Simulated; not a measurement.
**ReS2 monolayer (2H): a soft mode frozen in**

Aim: this structure of ReS2 monolayer (2H) is to be tested for unstable modes, and one is followed downhill.

Main program and level: unnamed code; DFT PBE, scalar-relativistic, plane waves, PAW.

## 1. The starting structure

The cell holds 3 atoms: 1 Re and 2 S. Cell: a = 3.313 Å, b = 3.313 Å, c = 30.000 Å, α = 90.0°, β = 90.0°, γ = 120.0°. Vacuum lies along c.

Coordinates:

```cif
data_structure
_symmetry_space_group_name_H-M 'P 1'
_symmetry_Int_Tables_number 1
_cell_length_a 3.3131
_cell_length_b 3.3131
_cell_length_c 30.0000
_cell_angle_alpha 90.000
_cell_angle_beta 90.000
_cell_angle_gamma 120.000
_cell_volume 285.18
loop_
_atom_site_label
_atom_site_type_symbol
_atom_site_fract_x
_atom_site_fract_y
_atom_site_fract_z
_atom_site_occupancy
Re1 Re 0.33333 0.66667 0.33333 1
S2 S 0.66667 0.33333 0.38141 1
S3 S 0.66667 0.33333 0.28526 1
```

## 2. Response at finite wavevector

The cell comes from relaxations at this level that are not shown. Stability and thermal properties need the whole zone. Linear response on a 6×6×1 q mesh gives force constants as far as a supercell of that size would.

Contents of input.yaml:

```yaml
crystal:
  lattice:
    - [3.3130927299, 0.0, 0.0]
    - [-1.6565463649, 2.8692224692, 0.0]
    - [0.0, 0.0, 30.0]
  atoms:
    - { symbol: Re, position: [0.3333333333, 0.6666666667, 0.3333333333] }
    - { symbol: S, position: [0.6666666667, 0.3333333333, 0.3814109508] }
    - { symbol: S, position: [0.6666666667, 0.3333333333, 0.2852557159] }
  periodic: [true, true, false]
kpoints:
  mp_grid: { grid: [18, 18, 1] }
hamiltonian:
  xc: pbe
scf:
  occupations: { method: methfessel_paxton, width: 0.15 }
output:
  eigenvalues: true
phonons:
  method: dfpt
  qmesh: [6, 6, 1]
  temperatures: { t_max: 1000, t_step: 50 }
  qpath:
    path:
      - [0.0, 0.0, 0.0]
      - [0.5, 0.0, 0.0]
      - [0.33333333, 0.33333333, 0.0]
      - [0.0, 0.0, 0.0]
    npoints: 10
```

Started as:

```console
> dft run input.yaml --threads 8 --pin off --max-ram 14336MiB --backend cpu --events-out ev --progress --plain --runs-dir out
```

Numbers of over 12 decimals in the logs are rounded to 6 here.

What it wrote:

```text
Engine: dft, aarch64-unknown-linux-gnu
Pseudopotentials: kind: paw
Pseudopotential: Re, paw, valence charge 15, recommended cutoff 420 eV (normal), Re.paw
Pseudopotential: S, paw, valence charge 6, recommended cutoff 420 eV (normal), S.paw
Functional definition: PBE
  parameter kappa = 0.804
  parameter beta = 0.066725
  exchange = pbe_x(kappa = kappa, mu = beta*pi^2/3)
  correlation = pbe_c(beta = beta)
Crystal: 3 atoms, lattice volume = 285.180 Å³
Basis set: ecut = 420 eV, 5657 PW (Γ), exchange–correlation on 48×48×432 points (8 copies of the dense FFT grid, shifted against one another)
Bands: 18, of which v1, the nominal top of the filled ones, is band 14 counted from 1 (13 counted from 0)
Symmetry: 12 space group operations
k-points: 37 of 324 (time reversal used)
Non-local potential: Re, projectors of the file, l = 0: 3, l = 1: 2, l = 2: 2, l = 3: 1
Non-local potential: S, projectors of the file, l = 0: 2, l = 1: 2, l = 2: 2
PAW form: soft (Blöchl's): semilocal exchange-correlation on the pseudo side does not see the compensation charge
PAW one-centre angular grid: Re, 590 points (default); XC on 64 Gauss nodes
PAW one-centre angular grid: S, 110 points (default); XC on 64 Gauss nodes
Initial density: superposition of atomic densities (neutral atoms: chi_scale 0, normalization atom), corrected by the library's trained network
Initial wavefunctions: pseudopotential atomic-orbital guess
Functional: x = pbe(κ = 0.804, μ = 0.219515), c = pbe(β = 0.066725)
SCF iter   1: F=—  HF=-12673.011740 eV  |F-HF|=—  |Δ(HF+E_count)|=         —  Δρ=5.11e-3  dr2=1.25e-1  ethr=1.77e-3  ⟨swp⟩=13.4  Hψ=6243  notcnv=0
preconditioner: auto → LDOS  [metal: Δε(μ)=0.059 eV  Ē_g=8.704 eV  σ=0.150 eV  W_gap=0.33  n_scr=16 (ndim 8)  ℏωp=9.6 eV  f_vac=0.772  D(μ)=2.31/eV (n_scr^D=10)  β→1.0]
SCF iter   2: F=—  HF=-12672.998880 eV  |F-HF|=—  |Δ(HF+E_count)|=   1.29e-2  S|Δr|=    0.00e0  Δρ=1.62e-3  dr2=3.92e-3  ethr=4.62e-4  ⟨swp⟩=2.9  Hψ=1504  notcnv=0
SCF iter   3: F=—  HF=-12672.999305 eV  |F-HF|=—  |Δ(HF+E_count)|=   4.24e-4  S|Δr|=    0.00e0  Δρ=6.41e-4  dr2=3.30e-3  ethr=1.45e-5  ⟨swp⟩=3.7  Hψ=1801  notcnv=0
SCF iter   4: F=—  HF=-12672.998844 eV  |F-HF|=—  |Δ(HF+E_count)|=   4.60e-4  S|Δr|=    0.00e0  Δρ=2.02e-4  dr2=9.69e-5  ethr=1.22e-5  ⟨swp⟩=2.6  Hψ=966  notcnv=0
SCF iter   5: F=—  HF=-12672.998840 eV  |F-HF|=—  |Δ(HF+E_count)|=   4.49e-6  S|Δr|=    0.00e0  Δρ=3.75e-5  dr2=2.40e-6  ethr=3.59e-7  ⟨swp⟩=3.2  Hψ=1358  notcnv=0
SCF iter   6: F=—  HF=-12672.998847 eV  |F-HF|=—  |Δ(HF+E_count)|=   7.07e-6  S|Δr|=    0.00e0  Δρ=8.57e-6  dr2=1.40e-7  ethr=8.90e-9  ⟨swp⟩=3.6  Hψ=1611  notcnv=0
SCF iter   7: F=—  HF=-12672.998847 eV  |F-HF|=—  |Δ(HF+E_count)|=   3.95e-7  S|Δr|=    0.00e0  Δρ=2.54e-6  dr2=2.93e-8  ethr=5.20e-10  ⟨swp⟩=3.5  Hψ=1578  notcnv=0
SCF iter   8: F=—  HF=-12672.998847 eV  |F-HF|=—  |Δ(HF+E_count)|=   3.10e-8  S|Δr|=    0.00e0  Δρ=6.63e-7  dr2=8.58e-10  ethr=1.09e-10  ⟨swp⟩=3.4  Hψ=1474  notcnv=0
SCF iter   9: F=—  HF=-12672.998847 eV  |F-HF|=—  |Δ(HF+E_count)|=   1.76e-8  S|Δr|=    0.00e0  Δρ=1.41e-7  dr2=6.56e-11  ethr=3.18e-12  ⟨swp⟩=3.6  Hψ=1523  notcnv=0
SCF iter  10: F=-12672.998847 eV  HF=-12672.998847 eV  |F-HF|=1.82e-12  |Δ(HF+E_count)|=   1.76e-9  S|Δr|=    0.00e0  Δρ=1.91e-8  dr2=5.25e-13  ethr=1.00e-12  ⟨swp⟩=14.8  Hψ=6045  notcnv=0
SCF 1 converged in 10 iterations: F = -12672.998847 eV  dr2 = 5.25e-13
  greatest PAW one-centre occupation: 1.000 electrons in one spin orbital (limit 2), on the Re atom at site 0 (counted from 0), in its partial waves of l = 0
phonons: the bands overlap, so this run is a metal and interpolates without the dipole-dipole term. If the crystal is really an insulator or semiconductor, its LO-TO splitting is missing
NSCF: frozen V_eff on 37 k-points
WARN: eigensolver did not converge (k=0): 1 band(s) unlocked after 2 eigensolves, warm-restarted (20 sweeps on the last) at ethr=1.10e-12 eV (storage-precision floor; scheduled 1.00e-12 eV) (lowest unlocked band 17, counted from 0; max residual 5.48e-6 eV among the unlocked bands, 5.48e-6 eV over every band; other slots of this pass that fall short are told together in one closing line; warning suppressed until the next SCF loop or pass starts)
WARN: eigensolver did not converge in 20 slots of this pass, the one above among them; of largest residual over every band (k=20): 1 band(s) unlocked (lowest unlocked band 17, counted from 0; max residual 7.80e-4 eV among the unlocked bands, 7.80e-4 eV over every band); of lowest unlocked band (k=0): band 17
NSCF: frozen V_eff on 91 k-points
DFPT response loops at q = (0, 0, 0) (fractional): preconditioner auto → none (partly filled bands, converged f_vac=0.775); β = 0.50; Broyden in place of MSR1
NSCF: frozen V_eff on 342 k-points
DFPT response loops at q = (0, 0.166667, 0) (fractional): mixed as the last ones told, above
NSCF: frozen V_eff on 342 k-points
DFPT response loops at q = (0, 0.333333, 0) (fractional): mixed as the last ones told, above
NSCF: frozen V_eff on 182 k-points
DFPT response loops at q = (0, -0.5, 0) (fractional): mixed as the last ones told, above
NSCF: frozen V_eff on 648 k-points
DFPT response loops at q = (0.166667, 0.166667, 0) (fractional): mixed as the last ones told, above
NSCF: frozen V_eff on 648 k-points
DFPT response loops at q = (0.166667, 0.333333, 0) (fractional): mixed as the last ones told, above
NSCF: frozen V_eff on 342 k-points
DFPT response loops at q = (0.333333, 0.333333, 0) (fractional): mixed as the last ones told, above
SCF converged after 10 iterations
Stability not checked: this state was not tested for a lower state beside it, because cold or Methfessel-Paxton smearing, or corrected tetrahedra, fill the levels in a way that the test cannot read (fill_not_monotonic; see scf.lower_state_search)
Free energy (F): -12672.998847 eV
Harris-Foulkes:  -12672.998847 eV  (|F-HF|=1.82e-12)
Internal energy: -12672.995478 eV  (E = F + TS)
E sigma→0 (E₀):  -12672.998005 eV
Entropy (-TS):   -0.003370 eV (-1.123 meV/atom)
Fermi energy:    -4.092332 eV
--- Per-component energies (eV) ---
  E_band       = -662.064812
  E_kinetic    = 753.996169
  E_local      = -44765.042517  (includes V_loc(G=0)·N_el)
  E_nonlocal   = 107.457493
  E_hartree    = 21936.138788
  E_xc         = -596.862324
  E_vxc        = -477.313117  (∫ρ·V_xc dr)
  E_paw        = -9859.961897  (= ΣΔE_a)
  E_vpaw       = -153.440385  (= ΣTr[D̂ρ^β])
  E_aug_tail   = -0.000074  (compensation charges beyond the density's cutoff)
  E_ewald      = 19751.278885
  E_smearing   = -0.003370  (= −TS)
  E_closure    = 0.000000  (closes the sum)
  Σ components = -12672.998847   (vs F -12672.998847, Δ=0.00e0)
--- Band table (eV; the first three rows and the last of 37) ---
  k-point 0: bands = [... 10 lower, -8.2393, -7.1837, -5.5924, -3.4877, -3.4877, -2.9498, -2.9498, -1.2370]
  k-point 1: bands = [... 10 lower, -8.3037, -7.0840, -5.6470, -3.5433, -3.3999, -3.0445, -3.0062, -1.0401]
  k-point 2: bands = [... 10 lower, -8.4771, -6.9241, -5.8201, -3.6318, -3.2411, -3.1612, -3.1597, -0.5721]
  k-point 36: bands = [... 10 lower, -8.8775, -7.7577, -6.3549, -5.3175, -2.5721, -2.3759, -1.3532, 0.7362]
--- Phonons (Γ-DFPT): 4 representative perturbations + reference (Σ response iterations 21) ---
  ASR residual: 3.608e-5 → 0.000e0 eV/Å²; symmetrization residual: 2.653e-6 eV/Å²
  ASR residual per site (eV/Å²): 2.49e-5 3.61e-5 3.61e-5
  Γ frequencies (cm⁻¹): 0.00 0.00 0.00 275.98 275.98 320.68 320.68 366.32 387.06
--- Phonons (arbitrary-q DFPT): 7 irreducible q on the 6×6×1 mesh ---
  q = [0.0000, 0.0000, 0.0000] (star 1, of the zone-centre solve; hermiticity 2.25e-7, symmetrization 3.03e-11): -0.00 0.00 0.00 275.98 275.98 320.68 320.68 366.32 387.06
  q = [0.0000, 0.1667, 0.0000] (star 6, 6 solved perturbations on 171 of 324 k-point pairs; hermiticity 6.12e-7, symmetrization 4.76e-10): -15.88 28.53 66.67 281.88 282.13 319.61 323.73 339.13 377.94
  q = [0.0000, 0.3333, 0.0000] (star 6, 6 solved perturbations on 171 of 324 k-point pairs; hermiticity 7.65e-7, symmetrization 8.23e-10): 29.21 32.43 75.25 280.10 290.04 306.96 312.15 322.81 365.47
  q = [0.0000, -0.5000, 0.0000] (star 3, 6 solved perturbations on 91 of 324 k-point pairs; hermiticity 1.56e-5, symmetrization 2.06e-6): -127.49 50.33 99.35 284.80 287.34 306.72 309.20 333.15 362.56
  q = [0.1667, 0.1667, 0.0000] (star 6, 4 solved perturbations in 990 linear systems a pass and spin channel, the states on 324 of 324 k-point pairs; hermiticity 7.63e-7, symmetrization 2.74e-10): -63.20 64.88 87.71 274.71 296.08 309.93 314.29 319.69 362.35
  q = [0.1667, 0.3333, 0.0000] (star 12, 6 solved perturbations on 324 of 324 k-point pairs: no pair is spared here; hermiticity 4.72e-7, symmetrization 1.22e-10): -115.71 46.21 95.76 275.47 290.20 306.96 312.98 324.57 351.46
  q = [0.3333, 0.3333, 0.0000] (star 2, 4 solved perturbations in 470 linear systems a pass and spin channel, the states on 171 of 324 k-point pairs; hermiticity 7.35e-7, symmetrization 8.98e-8): -106.67 -49.37 104.91 274.83 289.17 310.28 318.33 324.45 346.92
  sum rule: each row above includes the acoustic sum rule's correction from the zone centre's row sums; it moved no ω² by more than (0.55 cm⁻¹)²
  mesh force constants: q→R imaginary residual 1.36e-18; ASR residual 3.608e-5 → 0.000e0 eV/Å²; symmetrization residual 8.882e-15 eV/Å²
  interpolated dispersion: 31 rows × 9 modes
  density of states and harmonic sums: on the 24×24×1 q-mesh, interpolated from the force constants of a 6×6×1 supercell (no non-analytic term)
  largest difference from the sums on the solved wave vectors: F 2.70e-2 eV, S 3.60e-5 and C_V 9.87e-6 eV/K
  zero-point energy: 0.124633 eV/cell   skipped modes (ω ≤ 0): 66, of them read as no rigid motion or as one in doubt: 63 (1.043e0 modes/cell left out, lowest -129.48 cm⁻¹)   left out of the sums: 1.17e-1 of the cell's modes: C_V's classical limit lies that fraction below 3 k_B per atom; for a crystal, a wire or a layer, F and S can be off by more, and a phonons.interpolated_qmesh denser along its periods is the remedy for the sampling
```

It took 8.7 min on 8 threads of Arm Neoverse V2, shared host; peak memory 3.6 GiB.

Reading the cycles: dr2 is the Hartree energy of the density residual (eV), the measure of convergence; HF is the Harris–Foulkes estimate of the energy, which meets the free energy F at convergence.

Numbers from this step:

```yaml
gap_on_the_k_mesh: 0 eV
sum_rule_residual_before_enforcement: 3.61e-5 eV/Å²
lowest_frequency_on_the_path: -129.8 cm⁻¹
point_group: -6m2
highest_frequency_on_the_path_or_at_a_solved_wavevector: 387.1 cm⁻¹
area_per_atom: 3.169 Å²
highest_optical_mode_at_the_zone_centre_no_lo_to_term: 387.1 cm⁻¹
lowest_optical_zone_centre_mode: 276.0 cm⁻¹
lowest_mode_on_the_q_mesh_acoustic_modes_at_gamma_apart: -127.5 cm⁻¹
```

Frequencies (cm⁻¹) solved at each irreducible wavevector; negative means imaginary. Frequencies by wavevector, by row:

| q in reciprocal lattice units | star | mode 1 | mode 2 | mode 3 | mode 4 | mode 5 | mode 6 | mode 7 | mode 8 | mode 9 |
| --- | --- | --- | --- | --- | --- | --- | --- | --- | --- | --- |
| 0 0 0 | 1 | 0 | 0 | 0 | 276 | 276 | 320.7 | 320.7 | 366.3 | 387.1 |
| 0 0.1667 0 | 6 | -15.9 | 28.5 | 66.7 | 281.9 | 282.1 | 319.6 | 323.7 | 339.1 | 377.9 |
| 0 0.3333 0 | 6 | 29.2 | 32.4 | 75.2 | 280.1 | 290 | 307 | 312.1 | 322.8 | 365.5 |
| 0 -0.5 0 | 3 | -127.5 | 50.3 | 99.3 | 284.8 | 287.3 | 306.7 | 309.2 | 333.1 | 362.6 |
| 0.1667 0.1667 0 | 6 | -63.2 | 64.9 | 87.7 | 274.7 | 296.1 | 309.9 | 314.3 | 319.7 | 362.4 |
| 0.1667 0.3333 0 | 12 | -115.7 | 46.2 | 95.8 | 275.5 | 290.2 | 307 | 313 | 324.6 | 351.5 |
| 0.3333 0.3333 0 | 2 | -106.7 | -49.4 | 104.9 | 274.8 | 289.2 | 310.3 | 318.3 | 324.4 | 346.9 |

Interpolated from a 6×6×1 q mesh. Phonon branches along the path, in cm⁻¹:

| point | branch 1 | branch 2 | branch 3 | branch 4 | branch 5 | branch 6 | branch 7 | branch 8 | branch 9 |
| --- | --- | --- | --- | --- | --- | --- | --- | --- | --- |
| Γ | 0 | 0 | 0 | 276 | 276 | 321 | 321 | 366 | 387 |
| halfway | 14 | 54 | 80 | 282 | 288 | 316 | 318 | 322 | 371 |
| M | -128 | 50 | 99 | 285 | 287 | 307 | 309 | 333 | 363 |
| halfway | -128 | 39 | 101 | 278 | 288 | 308 | 313 | 329 | 351 |
| K | -107 | -49 | 105 | 275 | 289 | 310 | 318 | 324 | 347 |
| halfway | -63 | 65 | 88 | 275 | 296 | 310 | 314 | 320 | 362 |
| Γ | 0 | 0 | 0 | 276 | 276 | 321 | 321 | 366 | 387 |

The phonon branches as a text plot (rows in cm⁻¹):

```
    376 |*************                                ***********
    355 | ****        ********************************     *****
    333 |   ******    ***********************         *******
    312 |********************************************************
    290 |     ***********************************************
    269 |*****                    ***********************  ******
    247 |
    226 |
    204 |
    182 |
    161 |
    139 |
    118 |
     96 |               **************************  **
     75 |       ********                          *********
     53 |     **  **    ***********            ***    ***  **
     32 |   ******  ****           **        **          **  ***
     10 |*****    **                                       **   *
    -11 | ********                   *                     *****
    -33 |             **              **   **         *****
    -54 |                               ***         **
    -76 |
    -97 |               **               **    *****
   -119 |                 ***************  ****
         Γ                   M           K                      Γ
```

Symmetry leaves 7 wavevectors to solve. The lowest mode among them, the acoustic zeros apart, lies at q = (0, -0.5, 0) and is imaginary, 127.5i cm⁻¹, so the energy falls along it.

## 3. The mode frozen in, largest atomic shift 0 Å

The mode followed lies at q = (0.333, 0.333, 0) with frequency 106.7i cm⁻¹, one of the unstable modes though not the softest. At small amplitude the distorted cell has space group no. 189 by a symmetry search on the positions. The undistorted cell that holds it gives the zero of energy on the same k mesh.

System of this step: ReS2 monolayer (2H). The cell holds 9 atoms: 3 Re and 6 S. Cell: a = 5.738 Å, b = 5.738 Å, c = 30.000 Å, α = 90.0°, β = 90.0°, γ = 60.0°. It derives from ReS2. Vacuum lies along c.

Contents of input.yaml:

```yaml
crystal:
  lattice:
    - [4.9696390949, 2.8692224692, 0.0]
    - [1.0e-10, 5.7384449384, 0.0]
    - [0.0, 0.0, 30.0]
  atoms:
    - { symbol: Re, position: [1.0, 0.3333333333, 0.3333333333] }
    - { symbol: Re, position: [0.3333333333, 0.6666666667, 0.3333333333] }
    - { symbol: Re, position: [0.6666666667, 1.0, 0.3333333333] }
    - { symbol: S, position: [0.3333333333, 0.0, 0.3814109508] }
    - { symbol: S, position: [0.6666666667, 0.3333333333, 0.3814109508] }
    - { symbol: S, position: [0.0, 0.6666666667, 0.3814109508] }
    - { symbol: S, position: [0.3333333333, 0.0, 0.2852557159] }
    - { symbol: S, position: [0.6666666667, 0.3333333333, 0.2852557159] }
    - { symbol: S, position: [0.0, 0.6666666667, 0.2852557159] }
  periodic: [true, true, false]
kpoints:
  mp_grid: { grid: [9, 9, 1] }
hamiltonian:
  xc: pbe
scf:
  occupations: { method: methfessel_paxton, width: 0.15 }
output:
  forces: true
  stress: true
  eigenvalues: true
```

What it wrote:

```text
[...]
Crystal: 9 atoms, lattice volume = 855.540 Å³
Basis set: ecut = 420 eV, 16805 PW (Γ), exchange–correlation on 80×80×432 points (8 copies of the dense FFT grid, shifted against one another)
Bands: 50, of which v1, the nominal top of the filled ones, is band 41 counted from 1 (40 counted from 0)
Symmetry: 36 space group operations
[...]
k-point 0: bands = [... 37 lower, -6.3551, -5.5916, -5.3167, -5.3167, -3.4874, -3.4874, -2.9499, -2.9499, ... 5 higher]
  k-point 1: bands = [... 37 lower, -6.4944, -5.6648, -5.1033, -5.0599, -3.5610, -3.3689, -3.0712, -3.0257, ... 5 higher]
  k-point 2: bands = [... 37 lower, -6.6722, -5.8977, -4.7422, -4.5493, -3.6819, -3.3024, -3.2883, -3.2269, ... 5 higher]
  k-point 11: bands = [... 37 lower, -7.0404, -7.0404, -3.9999, -3.9999, -3.9999, -3.6277, -3.6277, -3.6277, ... 5 higher]
[key lines of the parts left out:]
SCF converged after 7 iterations
Free energy (F): -38018.997133 eV
Fermi energy:    -4.093338 eV
P = ½ c Tr σ = 0.0051 N/m
```

Run time: 5.5 s. Hardware: 8 threads; peak memory 2 GiB.

This run has no spin polarisation although its electron count is odd.

Numbers from this step:

- energy from the undistorted cell: 0 meV/atom

## 4. The mode frozen in, largest atomic shift 0.04 Å

The atoms are moved along the unstable eigenvector, the largest shift by 0.04 Å, with the cell fixed.

Contents of input.yaml:

```yaml
crystal:
  lattice:
    - [4.9696390949, 2.8692224692, 0.0]
    - [1.0e-10, 5.7384449384, 0.0]
    - [0.0, 0.0, 30.0]
  atoms:
    - { symbol: Re, position: [1.0069705312, 0.3333333299, 0.3333333333] }
    - { symbol: Re, position: [0.3333331041, 0.6596962517, 0.3333333333] }
    - { symbol: Re, position: [0.6596966175, 1.0069704183, 0.3333333333] }
    - { symbol: S, position: [0.3333331475, -0.0059740309, 0.3814109328] }
    - { symbol: S, position: [0.6726408146, 0.3333332851, 0.3814109328] }
    - { symbol: S, position: [-0.0059741788, 0.6726409625, 0.3814109867] }
    - { symbol: S, position: [0.3333331475, -0.0059740309, 0.2852557338] }
    - { symbol: S, position: [0.6726408146, 0.3333332851, 0.2852557338] }
    - { symbol: S, position: [-0.0059741788, 0.6726409625, 0.28525568] }
  periodic: [true, true, false]
kpoints:
  mp_grid: { grid: [9, 9, 1] }
hamiltonian:
  xc: pbe
scf:
  occupations: { method: methfessel_paxton, width: 0.15 }
output:
  forces: true
  stress: true
  eigenvalues: true
```

What it wrote:

```text
[...]
k-point 0: bands = [... 37 lower, -6.1961, -5.5926, -5.3355, -5.3355, -3.5006, -3.5006, -3.0044, -3.0044, ... 5 higher]
  k-point 1: bands = [... 37 lower, -6.3805, -5.6665, -5.1311, -5.0705, -3.5751, -3.3836, -3.1429, -3.0918, ... 5 higher]
  k-point 2: bands = [... 37 lower, -6.6216, -5.8987, -4.7685, -4.5696, -3.6985, -3.4619, -3.3474, -3.1478, ... 5 higher]
  k-point 11: bands = [... 37 lower, -6.9976, -6.9976, -4.0687, -4.0605, -4.0605, -3.6750, -3.5424, -3.5424, ... 5 higher]
[key lines of the parts left out:]
SCF converged after 7 iterations
Free energy (F): -38019.005501 eV
Fermi energy:    -4.135373 eV
P = ½ c Tr σ = -0.1297 N/m
```

Run time: 5.6 s. Hardware: 8 threads; peak memory 2 GiB; 42 s of CPU time.

Numbers from this step:

| Property | Result |
| --- | --- |
| energy from the undistorted cell | -0.969 meV/atom |

The energy, extrapolated to zero smearing, is -0.97 meV/atom against the undistorted cell.

## 5. Energy along the mode, all amplitudes (two of the runs are shown above)

An imaginary frequency means negative curvature, so the energy should fall and then rise again as anharmonic terms take over.

This step gave:

| Quantity | Value |
| --- | --- |
| depth at the lowest point sampled | 0.969 meV/atom |
| largest atomic shift at that point | 0.04 Å |

Energy from the parent against largest shift of an atom, one sign:

| largest shift of an atom, one sign (Å) | energy from the parent (meV/atom) |
| --- | --- |
| 0.0000 | 0 |
| 0.0400 | -0.969 |
| 0.0800 | 0.908 |
| 0.1400 | 11.6 |

Displacement at unit largest shift by atom:

| atom | x (Å) | y (Å) | z (Å) | size |
| --- | --- | --- | --- | --- |
| Re1 | 0.87 | 0.50 | 0.00 | 1.00 |
| Re2 | 0.00 | -1.00 | 0.00 | 1.00 |
| Re3 | -0.87 | 0.50 | 0.00 | 1.00 |
| S4 | 0.00 | -0.86 | 0.00 | 0.86 |
| S5 | 0.74 | 0.43 | 0.00 | 0.86 |
| S6 | -0.74 | 0.43 | 0.00 | 0.86 |
| S7 | 0.00 | -0.86 | 0.00 | 0.86 |
| S8 | 0.74 | 0.43 | 0.00 | 0.86 |
| S9 | -0.74 | 0.43 | 0.00 | 0.86 |

The lowest of the steps tried is at 0.04 Å, 0.969 meV/atom below the parent; the bottom of the well need not coincide with a step.

(Part 1 of 3 ends here.)

[Logs are printed without paths, hosts, clocks, repeated set-up lines and the standing remarks that a program may print on its own settings, such as how far it seeks lower states.]

[Hosts, paths, dates, database ids (printed as entryN), source tags and the programs' standing remarks are cut or masked in the printed files.]
